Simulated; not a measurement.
# CaF2/CeO2: short-period superlattices, part 2 of 4

Aim: gap, minibands and decay constants of CaF2/CeO2 superlattices of several periods. The crystals are CaF2 fluorite(111) and CeO2 fluorite(111), on a common net of side 3.896 Å (+0.0 % and +0.9 % against typed lattice constants near PBE's). Layer spacings come from each crystal relaxed along the normal on that net, and the joins take bond lengths estimated from both crystals. The stacks are then relaxed. The first steps treat the bulk crystals alone.

PBE DFT, plane waves, PAW files (the session's first sound run).

So far, gap on path (eV): step 3 (the bulk crystal and its band edges, strain 0, crystal CaF2 …) 7.15.

## Step 5: The bulk crystal and its band edges, strain 0.0091, crystal CeO2 fluorite(111)

The band edges of the next crystal.

The input, input.yaml:

```yaml
crystal:
  lattice:
    - [3.896, 0.0, 0.0]
    - [-1.948, 3.3740349731, 0.0]
    - [0.0, 0.0, 9.3736887064]
  atoms:
    - { symbol: O, position: [0.0, 0.0, 0.0001852716] }
    - { symbol: Ce, position: [0.3333333333, 0.6666666667, 0.0833333333] }
    - { symbol: O, position: [0.6666666667, 0.3333333333, 0.1664813951] }
    - { symbol: O, position: [0.3333333333, 0.6666666667, 0.3335186049] }
    - { symbol: Ce, position: [0.6666666667, 0.3333333333, 0.4166666667] }
    - { symbol: O, position: [0.0, 0.0, 0.4998147284] }
    - { symbol: O, position: [0.6666666667, 0.3333333333, 0.6668519382] }
    - { symbol: Ce, position: [0.0, 0.0, 0.75] }
    - { symbol: O, position: [0.3333333333, 0.6666666667, 0.8331480618] }
kpoints:
  mp_grid: { grid: [8, 8, 4] }
  band_path: { path: [VBM, CBM], npoints: 24 }
scf:
  occupations: { method: fixed }
  max_iter: 120
hamiltonian:
  xc: pbe
output:
  eigenvalues: true
checkpoint:
  write: CeO2.run
  compress: false
  write_wavefunctions: false
```

Command:

```sh
> dft run input.yaml --threads 4 --pin off --max-ram 10240MiB --backend cpu --events-out ev --progress --plain --runs-dir out
```

Numbers of over 12 decimals in the logs are rounded to 6 here.

The program printed:

```text
[...]
Crystal: 9 atoms, lattice volume = 123.219 Å³
Basis set: ecut = 420 eV, 2455 PW (Γ)
Bands: 45, of which v1, the nominal top of the filled ones, is band 36 counted from 1 (35 counted from 0)
Symmetry: 36 space group operations
[...]
k-points: 35 of 256
[...]
SCF iter   1: F=—  HF=-23147.457958 eV  |F-HF|=—  |Δ(HF+E_count)|=         —  Δρ=4.49e-3  dr2=1.66e-2  ethr=1.77e-3  ⟨swp⟩=3.4  Hψ=6011  notcnv=0  defer=108
[...]
SCF iter   8: F=-23147.467674 eV  HF=-23147.467674 eV  |F-HF|=2.33e-8  |Δ(HF+E_count)|=   6.18e-7  Δρ=2.64e-6  dr2=7.42e-9  ethr=1.39e-10  ⟨swp⟩=9.0  Hψ=6402  notcnv=0
SCF 1 converged in 8 iterations: F = -23147.467674 eV  dr2 = 7.42e-9
[...]
SCF converged after 8 iterations
Free energy (F): -23147.467674 eV
[...]
Internal energy: -23147.467674 eV  (E = F + TS)
E sigma→0 (E₀):  -23147.467674 eV
Fermi energy:    10.618915 eV
[...]
--- Band table (eV; the first three rows and the last of 35) ---
  k-point 0: bands = [... 32 lower, 9.8544, 10.0556, 10.0598, 10.0598, 12.7081, 12.7081, 12.7081, 12.7081, ... 5 higher]
  k-point 1: bands = [... 32 lower, 9.8923, 9.9854, 10.0325, 10.0325, 12.5800, 12.6810, 12.6810, 12.7476, ... 5 higher]
  k-point 2: bands = [... 32 lower, 9.9647, 9.9647, 9.9647, 9.9647, 12.5057, 12.6721, 12.6721, 12.7819, ... 5 higher]
  k-point 34: bands = [... 32 lower, 9.8155, 10.3259, 10.3259, 10.4057, 12.5357, 12.5637, 12.5637, 12.6596, ... 5 higher]
```

It took 13 s on 4 threads of Arm Neoverse V2, shared host; peak memory 0.52 GiB; 49 s of CPU time.

This step gave:

| Item | Value |
| --- | --- |
| free energy | -23147.4677 eV |
| gap on the k-mesh | 1.875 eV |
| gap on path | 1.869 eV, by band count; negative where bands overlap |
| edge places on path | 0, 0.5298 1/A along the path |

Electronic bands along the path, in eV, zero at the Fermi level (highest filled level under fixed occupations); v1 is the highest filled band, c1 the lowest empty one:

```csv
point,v4,v3,v2,v1,c1,c2,c3,c4
VBM,-0.57,-0.35,-0.31,0.01,1.97,1.99,2.09,2.09
halfway,-0.73,-0.35,-0.31,-0.17,1.94,1.95,2.02,2.04
CBM,-0.66,-0.66,-0.39,-0.39,1.87,1.98,1.98,2.00
```

The searched edges give 1.87 eV, against 1.87 eV on the mesh.

## Step 6: Relaxation, stack CaF2 3 / CeO2 3, atomic layers of each crystal 3×3

System of this step: CaF2 (3) / CeO2 (3). The cell holds 6 atoms: 2 F, 1 Ca, 2 O and 1 Ce. Cell: a = 3.896 Å, b = 3.896 Å, c = 6.695 Å, α = 73.1°, β = 106.9°, γ = 120.0°. Regions: 0: CaF2, 3 atoms (2 F and 1 Ca); 1: CeO2, 3 atoms (2 O and 1 Ce). The structure's axis is c.

The stack is relaxed at a fixed cell, since the spacings at the joins were only estimated. The total length stays as laid.

The input, input.yaml:

```yaml
crystal:
  lattice:
    - [3.896, 0.0, 0.0]
    - [-1.948, 3.3740349731, 0.0]
    - [-1.948, 1.1246783244, 6.3058533981]
  atoms:
    - { symbol: F, position: [0.0, 0.0, 0.0] }
    - { symbol: Ca, position: [0.3753748342, 0.6246251658, 0.1261245027] }
    - { symbol: F, position: [0.7507496685, 0.2492503315, 0.2522490054] }
    - { symbol: O, position: [0.5008414709, 0.4991585291, 0.5025244127] }
    - { symbol: Ce, position: [0.8753748342, 0.1246251658, 0.6261245027] }
    - { symbol: O, position: [0.2499081976, -0.2499081976, 0.7497245927] }
kpoints:
  mp_grid: { grid: [8, 8, 4] }
scf:
  occupations: { method: fixed }
  max_iter: 120
hamiltonian:
  xc: pbe
output:
  eigenvalues: false
  forces: true
relax:
  f_tol: 0.02
  max_steps: 40
```

The program printed:

```text
Warning: crystal.symmetry: narrowed to the stabiliser of the k-point mesh — unitary ops 12 → 4; excluded 8 operations that carry a point of the 8×8×4 mesh (shift [0, 0, 0]) off the mesh (the run samples exactly the mesh kpoints.mp_grid names, as under crystal.symmetry.detect: false, and its converged state has the mesh's symmetry, not the crystal's; ε∞, the Born charges and the force constants of a linear response (`dielectric:` by the response, `phonons.method: dfpt`) are averaged over those of the crystal's operations that the state keeps within a tolerance, where `mesh_tensors`, `unaveraged_element` or `gamma_mean_max_change_ev_ang2` stands beside them; [rest of the remark cut]
settings of this run that can trade accuracy for cost: output.eigenvalues: false. Do not mix this run's numbers with those of runs without the same settings; the input reference describes each key
[...]
Crystal: 6 atoms, lattice volume = 82.892 Å³
Basis set: ecut = 420 eV, 1653 PW (Γ), exchange–correlation on 54×54×90 points (8 copies of the dense FFT grid, shifted against one another)
Bands: 30, of which v1, the nominal top of the filled ones, is band 24 counted from 1 (23 counted from 0)
Symmetry: 4 space group operations
k-points: 78 of 256
[...]
SCF iter   1: F=—  HF=-11155.158817 eV  |F-HF|=—  |Δ(HF+E_count)|=         —  Δρ=4.19e-3  dr2=2.21e-2  ethr=1.77e-3  ⟨swp⟩=4.0  Hψ=8380  notcnv=0  defer=103
[...]
SCF iter   7: F=-11155.157401 eV  HF=-11155.157400 eV  |F-HF|=9.29e-7  |Δ(HF+E_count)|=   3.57e-7  Δρ=3.59e-5  dr2=9.83e-7  ethr=2.08e-8  ⟨swp⟩=3.5  Hψ=9776  notcnv=0
SCF 1 converged in 7 iterations: F = -11155.157401 eV  dr2 = 9.83e-7
[...]
relax step   1: F+E_penalty+E_count = -11155.15740075 eV  Δ(F+E_penalty+E_count) = +0.000e0 eV  max|allowed force component| = 6.236e-1 eV/Å  Δτ_max = 0.0000 Å  (7 SCF iters, dr2 threshold 1.00e-5 eV, accepted)
[...]
SCF iter   7: F=-11155.198420 eV  HF=-11155.198420 eV  |F-HF|=1.97e-7  |Δ(HF+E_count)|=   1.12e-7  Δρ=2.68e-5  dr2=6.46e-7  ethr=2.66e-8  ⟨swp⟩=4.0  Hψ=7101  notcnv=0
SCF 2 converged in 7 iterations: F = -11155.198420 eV  dr2 = 6.46e-7
relax step   2: F+E_penalty+E_count = -11155.19842011 eV  Δ(F+E_penalty+E_count) = -4.102e-2 eV  max|allowed force component| = 1.448e-1 eV/Å  Δτ_max = 0.0835 Å  (7 SCF iters, dr2 threshold 2.43e-5 eV, accepted)
SCF iter   1: F=—  HF=-11155.201344 eV  |F-HF|=—  |Δ(HF+E_count)|=         —  Δρ=2.10e-3  dr2=1.64e-3  ethr=4.22e-5  ⟨swp⟩=2.6  Hψ=5375  notcnv=0  defer=104
[...]
SCF iter   6: F=-11155.200848 eV  HF=-11155.200849 eV  |F-HF|=2.60e-7  |Δ(HF+E_count)|=   6.22e-7  Δρ=1.72e-5  dr2=4.36e-7  ethr=2.73e-9  ⟨swp⟩=4.5  Hψ=8171  notcnv=0
SCF 3 converged in 6 iterations: F = -11155.200848 eV  dr2 = 4.36e-7
relax step   3: F+E_penalty+E_count = -11155.20084838 eV  Δ(F+E_penalty+E_count) = -2.428e-3 eV  max|allowed force component| = 2.141e-2 eV/Å  Δτ_max = 0.0176 Å  (6 SCF iters, dr2 threshold 1.31e-6 eV, accepted)
SCF iter   1: F=—  HF=-11155.200855 eV  |F-HF|=—  |Δ(HF+E_count)|=         —  Δρ=1.81e-4  dr2=4.41e-5  ethr=7.84e-7  ⟨swp⟩=2.3  Hψ=4566  notcnv=0  defer=143
[...]
SCF iter   6: F=-11155.200892 eV  HF=-11155.200892 eV  |F-HF|=1.17e-8  |Δ(HF+E_count)|=   5.40e-8  Δρ=3.33e-6  dr2=1.70e-8  ethr=2.08e-10  ⟨swp⟩=4.3  Hψ=8109  notcnv=0
SCF 4 converged in 6 iterations: F = -11155.200892 eV  dr2 = 1.70e-8
relax step   4: F+E_penalty+E_count = -11155.20089183 eV  Δ(F+E_penalty+E_count) = -4.345e-5 eV  max|allowed force component| = 6.645e-3 eV/Å  Δτ_max = 0.0026 Å  (6 SCF iters, accepted)
SCF converged after 6 iterations
Free energy (F): -11155.200892 eV
[...]
Internal energy: -11155.200892 eV  (E = F + TS)
E sigma→0 (E₀):  -11155.200892 eV
Fermi energy:    7.681817 eV
[...]
--- Forces (eV/Å), atoms counted from 1 ---
  atom   1  F      0.00000013    -0.00000008     0.00081452
  atom   2  Ca     0.00000000     0.00000000     0.00000000
  atom   3  F     -0.00000013     0.00000008    -0.00081452
  atom   4  O     -0.00000001     0.00000000     0.00664509
  atom   5  Ce     0.00000000     0.00000000     0.00000000
  atom   6  O      0.00000001    -0.00000000    -0.00664509
  max |Σ_I F_I| component: 0.00e0 eV/Å
--- Relaxed structure (4 steps of the walk, 4 accepted, 0 SCFs on fresh bases) ---
  F+E_penalty+E_count = -11155.20089183 eV   max|allowed force component| = 6.645e-3 eV/Å
  atoms:
    - { symbol: F, position: [0.0035117, -0.0035117, 0.010535] }
    - { symbol: Ca, position: [0.375375, 0.624625, 0.1261245027] }
    - { symbol: F, position: [0.747238, 0.252762, 0.241714] }
    - { symbol: O, position: [0.501850, 0.498150, 0.505551] }
    - { symbol: Ce, position: [0.875375, 0.124625, 0.626125] }
    - { symbol: O, position: [0.248899, -0.248899, 0.746698] }
[...]
```

Run time: 7.2 s. Hardware: 4 threads; peak memory 0.49 GiB.

The steps of the relaxation:

```csv
step,energy less that of the first step (eV),largest force component (eV/Å)
1,0.0000,0.6236
2,-0.0410,0.1448
3,-0.0434,0.0214
4,-0.0435,0.0066
```

The atoms that moved most (Å):

```csv
atom,dx,dy,dz,length
F1,0.000,0.000,0.066,0.066
F3,0.000,0.000,-0.066,0.066
O6,0.000,0.000,-0.019,0.019
O4,0.000,0.000,0.019,0.019
```

The relaxed structure:

```cif
data_structure
_symmetry_space_group_name_H-M 'P 1'
_symmetry_Int_Tables_number 1
_cell_length_a 3.8960
_cell_length_b 3.8960
_cell_length_c 6.6950
_cell_angle_alpha 73.084
_cell_angle_beta 106.916
_cell_angle_gamma 120.000
_cell_volume 82.89
loop_
_atom_site_label
_atom_site_type_symbol
_atom_site_fract_x
_atom_site_fract_y
_atom_site_fract_z
_atom_site_occupancy
F1 F 0.00351 0.99649 0.01054 1
Ca2 Ca 0.37537 0.62463 0.12612 1
F3 F 0.74724 0.25276 0.24171 1
O4 O 0.50185 0.49815 0.50555 1
Ce5 Ce 0.87537 0.12463 0.62612 1
O6 O 0.24890 0.75110 0.74670 1
```

This step gave:

* free energy: -11155.2009 eV
* Fermi energy: 7.682 eV

The largest force component on a free atom ends at 0.0066 eV/Å.

## Step 7: Band edges of the superlattice, atomic layers of each crystal 3×3, k-mesh 8×8×4

The band edges of this cell are searched, off the mesh as well. The next step's energy window follows from its gap.

The input, input.yaml:

```yaml
crystal:
  lattice:
    - [3.896, 0.0, 0.0]
    - [-1.948, 3.3740349731, 0.0]
    - [-1.948, 1.1246783244, 6.3058533981]
  atoms:
    - { symbol: F, position: [0.0035116969, -0.0035116969, 0.0105351618] }
    - { symbol: Ca, position: [0.3753748342, 0.6246251658, 0.1261245027] }
    - { symbol: F, position: [0.7472379716, 0.2527620284, 0.2417138436] }
    - { symbol: O, position: [0.5018501815, 0.4981498185, 0.5055505355] }
    - { symbol: Ce, position: [0.8753748342, 0.1246251658, 0.6261245027] }
    - { symbol: O, position: [0.248899487, -0.248899487, 0.7466984699] }
kpoints:
  mp_grid: { grid: [8, 8, 4] }
  band_path: { path: [VBM, CBM], npoints: 24 }
scf:
  occupations: { method: fixed }
  max_iter: 120
hamiltonian:
  xc: pbe
output:
  eigenvalues: true
  write_potential: true
  write_density: true
  volumetric_format: npy
  elf: true
```

The program printed:

```text
[...]
Crystal: 6 atoms, lattice volume = 82.892 Å³
Basis set: ecut = 420 eV, 1653 PW (Γ)
Bands: 30, of which v1, the nominal top of the filled ones, is band 24 counted from 1 (23 counted from 0)
Symmetry: 4 space group operations
k-points: 78 of 256
[...]
SCF iter   1: F=—  HF=-11155.201716 eV  |F-HF|=—  |Δ(HF+E_count)|=         —  Δρ=4.08e-3  dr2=1.92e-2  ethr=1.77e-3  ⟨swp⟩=4.0  Hψ=8379  notcnv=0  defer=107
[...]
SCF iter   9: F=-11155.201001 eV  HF=-11155.201001 eV  |F-HF|=4.00e-9  |Δ(HF+E_count)|=   9.01e-8  Δρ=3.01e-6  dr2=1.11e-8  ethr=2.08e-10  ⟨swp⟩=7.6  Hψ=8681  notcnv=0
SCF 1 converged in 9 iterations: F = -11155.201001 eV  dr2 = 1.11e-8
[...]
SCF converged after 9 iterations
Free energy (F): -11155.201001 eV
[...]
Internal energy: -11155.201001 eV  (E = F + TS)
E sigma→0 (E₀):  -11155.201001 eV
Fermi energy:    7.681807 eV
[...]
--- Band table (eV; the first three rows and the last of 78) ---
  k-point 0: bands = [... 20 lower, 6.1773, 7.0381, 7.5196, 7.5196, 9.7198, 9.7198, 9.7828, 9.9620, ... 2 higher]
  k-point 1: bands = [... 20 lower, 6.2992, 6.9197, 7.4918, 7.4918, 9.7132, 9.7132, 9.7723, 9.9620, ... 2 higher]
  k-point 2: bands = [... 20 lower, 6.5613, 6.6586, 7.4637, 7.4637, 9.7066, 9.7066, 9.7641, 9.9620, ... 2 higher]
  k-point 77: bands = [... 20 lower, 6.5754, 7.1087, 7.2739, 7.5263, 9.6620, 9.7018, 9.7409, 9.7867, ... 2 higher]
```

It took 9.7 s on 4 threads; peak memory 0.47 GiB; 37 s of CPU time.

This step gave:

```
free energy         : -11155.2010 eV
gap on the k-mesh   : 1.980 eV
gap on path         : 1.970 eV, by band count; negative where bands overlap
edge places on path : 0, 1.623 1/A along the path
```

Electronic bands along the path, in eV, zero at the Fermi level (highest filled level under fixed occupations); v1 is the highest filled band, c1 the lowest empty one:

```csv
point,v4,v3,v2,v1,c1,c2,c3,c4
VBM,-1.31,-0.58,-0.52,0.01,2.03,2.05,2.13,2.18
halfway,-1.49,-0.64,-0.22,-0.18,2.03,2.06,2.11,2.28
CBM,-1.11,-0.57,-0.41,-0.16,1.98,2.02,2.06,2.10
```

ELF in the ca plane at fractional y = 0.125, with atoms of Ce within 0.2 Å of it. It is the smooth field of the valence electrons, not physical close to the nuclei.

Ten even steps from '0' (0.01) to '9' (0.87), each cell a mean:
```
8620355217952794278
5214787328932893146
1037998428988961012
0158998316998520000
0148986202442101000
0025652000000122100
1000110011110121000
5420000022100110014
8851000011112320047
9962000000368872169
9851011003899994279
```
Columns run along c (6.7 Å), rows up along a (3.9 Å). Atoms in or near the plane, at fractional coordinates: Ce at (0.63, 0.88).

Valence density in the ca plane at fractional y = 0.125, with atoms of Ce within 0.2 Å of it. It is the smooth field of the valence electrons, not physical close to the nuclei.

Ten even steps from '_' (-1.5 e/Å³) to '@' (4.2 e/Å³), each cell a mean:
```
==--::::::----::::--**--__++++------++
--::::--==++==----==**..__**==--::----
::::::==##@@++----==**++++++--::::::::
::::--==@@@@==--::--==++==--::::::::::
::::--==++==--::::::------::::::::::::
::::::------::::::::::::::::::::::::::
::::::::::::::::::::::::::::::::::::::
----::::::::::::::::::::::::::::::::::
====--::::::::::::::::------::::::----
@@**--::::::::::::::--======----::--**
@@++--::::::::::::--==******++----==%%
```
Columns run along c (6.7 Å), rows up along a (3.9 Å). Atoms in or near the plane, at fractional coordinates: Ce at (0.63, 0.88).

Electrostatic potential energy in the ca plane at fractional y = 0.125, with atoms of Ce within 0.2 Å of it. With pseudopotentials it is smooth inside the atoms' cores, unlike the true potential.

Values in eV, 6 rows by 16 columns, each cell a mean:
```
  6  12  12  11   8  10   9  -1 -28 -46 -47 -41 -16   5  10   4
 12  12  10 -10 -21  -3   8  -2 -25 -38 -35 -19   1  10  12  13
 12  12  10  -1  -1  10  11   7   1  -2   2   8  11  13  13  12
 12  12  12  12  12  13  12  12  12  12  12  12  12  13  13  13
  2   8  12  12  12  12  13  12  11   8   4   4   6  10  12   9
-22   0  12  12  12  13  12   8  -3 -21 -32 -27 -10   5   8 -16
```
Columns run along c (6.7 Å; values clipped at the 3rd and 97th percentile), rows up along a (3.9 Å). Atoms in or near the plane, at fractional coordinates: Ce at (0.63, 0.88).

The searched edges give 1.97 eV, against 1.98 eV on the mesh.

(Part 2 of 4 ends here.)

[Logs are printed without paths, hosts, clocks, repeated set-up lines and the standing remarks that a program may print on its own settings, such as how far it seeks lower states.]

[Hosts, paths, dates, database ids (printed as entryN), source tags and the programs' standing remarks are cut or masked in the printed files.]
